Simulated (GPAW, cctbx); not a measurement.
## By hand: from a DFT structure factor to an extinction distance in (ZrN)2(ZrC)2

(ZrN)2(ZrC)2, P4/nmm (no. 129, origin choice 1), a = 3.2835 Å, b = 3.2835 Å, c = 9.3076 Å, α = 90.00°, β = 90.00°, γ = 90.00°.

```
atom  mult.    x    y       z
 Zr1      2  1/2    0  0.8711
 Zr2      2  1/2    0  0.3766
  N1      2    0  1/2  0.8786
  C1      2    0  1/2  0.3713
```

The cell is a (ZrN)2(ZrC)2 superlattice along [001] of the rock-salt type, started at the mean lattice constant and relaxed freely, with no substrate.

A DFT run (GPAW, PBE, 550 eV, 8×8×3 k-points (along the axes of the calculation cell), Fermi–Dirac width 0.1 eV) gives the static X-ray structure factor of 102 as 109.390 e for the conventional cell; superposed free atoms give 110.827 e. **Problem.** Find the Fourier component V of the crystal potential and the two-beam extinction distance at 200 kV in both cases.

## 1. Geometry

The cell volume is Ω = 100.35 Å³ and d(102) = 2.6829 Å, so g = 1/d = 0.3727 Å⁻¹.

## 2. The nuclei

Electrons feel nuclei as well as electrons, so the nuclear charges are summed with the same phases.

Phase sums Σ exp(2πi h·x), turned so that the total is real and positive: Zr +3.997, N -1.998, C -1.998. Then F_Z = 40 × (+3.997) + 7 × (-1.998) + 6 × (-1.998) = 133.92 e. The electron term has the same sign for this reflection.

## 3. Mott–Bethe

Poisson's equation, term by term, gives V = (e/4πε₀)(F_Z − F)/(πΩg²), with e/4πε₀ = 14.3996 V Å.

The prefactor is 14.3996 × 2.6829²/(π × 100.35) = 0.32877 V per electron. Free atoms: (133.92 − 110.827) × 0.32877 = 7.591 V. Crystal: (133.92 − 109.390) × 0.32877 = 8.064 V. F changes by -1.30 % and V by +6.2 %: the same 1.44 e is measured against F_Z − F = 23.1 e in place of F = 110.8 e.

## 4. Extinction distance

In the two-beam case ξ = 1/(λU) with U = 2γm₀eV/h², that is ξ = 150.41 V Å²/(γλV).

At 200 kV, λ = 0.02508 Å and γ = 1.3914. Free atoms: ξ = 568 Å. Crystal: ξ = 535 Å. The thickness fringes go as sin²(πt/ξ), so the two patterns slip by a quarter of a period when t|1/ξ₁ − 1/ξ₀| = 1/4, at t ≈ 228 nm. Thermal motion, absorption and many-beam coupling, left out here, change a real pattern.

## 5. Answer

V(102) is 8.06 V against 7.59 V, and ξ is 535 against 568 Å. Limits: static atoms, two beams.

What the underlying runs cost (Zr2CN), on shared hosts:

| program | run | level | atoms | k-mesh | cutoff | hardware | wall time |
| --- | --- | --- | --- | --- | --- | --- | --- |
| GPAW | relaxation | PBE | 8 | 7×7×3 | 900 eV | 4 MPI ranks of Arm Neoverse V1 | 4.2 min |
| GPAW | SCF and density | PBE | 8 | 8×8×3 | 550 eV | 4 MPI ranks of Arm Neoverse V1 | 42 s |
| cctbx | structure factors | – | – | – | – | 1 thread of Arm Neoverse V1 | 0.26 s |

Each time is that of one step. Some steps read the files of earlier runs, which need not all be listed here.

[Outputs are excerpts: Python notices, other lines and further rows are left out; steps that failed or that the build refused (PBEsol, TPSS) are not shown.]

[Logs are printed without paths, hosts, clocks, repeated set-up lines and the standing remarks that a program may print on its own settings, such as how far it seeks lower states.]
